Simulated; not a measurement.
## MgHF (built on the sites of a database entry of BaHI), mode at q = (-0.5, -0.5, 0) of 220.8i cm⁻¹, pattern of space group no. 57: energy from the parent against largest atomic shift, fitted and tested on a withheld row

System: MgHF (built on the sites of a database entry of BaHI), mode at q = (-0.5, -0.5, 0) of 220.8i cm⁻¹, pattern of space group no. 57, 4 Mg, 4 H and 4 F in the cell. Cell as run: a = 4.592, b = 4.592, c = 5.038 Å, angles 90.0, 90.0, 90.0°, 12 atoms. From the study “MgHF (built on the sites of a database entry of BaHI): following an unstable mode”.

Method: DFT PBEsol, scalar-relativistic, plane waves, PAW. Settings shared by all rows: cutoff 420 eV. Each path keeps the symmetry of its pattern, so a lower phase may lie along a pattern not tried. The starting cell was built on a prototype and not taken from a measurement, so the phase need not exist.

Computed values, one withheld:

```tsv
largest atomic shift (Å)	energy from the parent (meV/atom)
0	0.0
0.04	-1.1
0.08	-4.2
0.14	-12.2
0.22	-26.9
0.32	?
0.45	-34.5
0.6	98.4
```

**Question.** Choose a law, fit it, and give the withheld energy from the parent (largest atomic shift = 0.32 Å).

**Law.** Measured from the parent, where it is zero, the energy is expanded in even powers of the amplitude, as for a mode whose two signs are alike. In symbols, E = c2 u² + c4 u⁴ + c6 u⁶, with energy from the parent in meV/atom.

**Fit.** Least squares on 6 rows gives c2 = -667.046, c4 = 2247.75 and c6 = 1012.26.

```tsv
largest atomic shift (Å)	computed	fit	computed − fit
0.04	-1.1	-1.06	-0.04
0.08	-4.2	-4.18	-0.02
0.14	-12.2	-12.20	0.00
0.22	-26.9	-26.90	0.00
0.45	-34.5	-34.50	0.00
0.6	98.4	98.40	0.00
```

The quadratic term is negative, so the parent is unstable along this mode; the fit's minimum lies at u = 0.369 Å, 46.6 meV/atom down.

**Prediction.** At largest atomic shift = 0.32 Å the law predicts -43.65 meV/atom. The computed value is -43.4 meV/atom, 0.25 above the prediction (0.6 % of it). The row lies between fitted rows, so this is an interpolation. The miss is 13 times the rms residual of the fit, 0.02.

Measured cost of this study's runs, whether or not they are used above (PBEsol, MgHF, cutoff 420 eV), all on 8 threads of AMD EPYC 9R45 (Zen 5), shared host:

| run | atoms | k-mesh | q-mesh | runs | wall time |
| --- | --- | --- | --- | --- | --- |
| SCF | 6 | 6×6×4 | – | 1 | 0.22 s |
| cell relaxation | 6 | 6×6×4 | – | 1 | 1.6 s |
| cell relaxation | 6 | 8×8×6 | – | 2 | 1.9 to 2 s each |
| DFPT phonons and Raman tensors | 6 | 8×8×6 | – | 1 | 33 s |
| DFPT phonons | 6 | 8×8×6 | 4×4×2 | 1 | 59 s |
| SCF | 12 | 6×6×6 | – | 16 | 0.52 to 0.81 s each |
| cell relaxation | 12 | 6×6×6 | – | 1 | 13 s |

[Logs are printed without paths, hosts, clocks, repeated set-up lines and the standing remarks that a program may print on its own settings, such as how far it seeks lower states.]

[Hosts, paths, dates, database ids (printed as entryN), source tags and the programs' standing remarks are cut or masked in the printed files.]
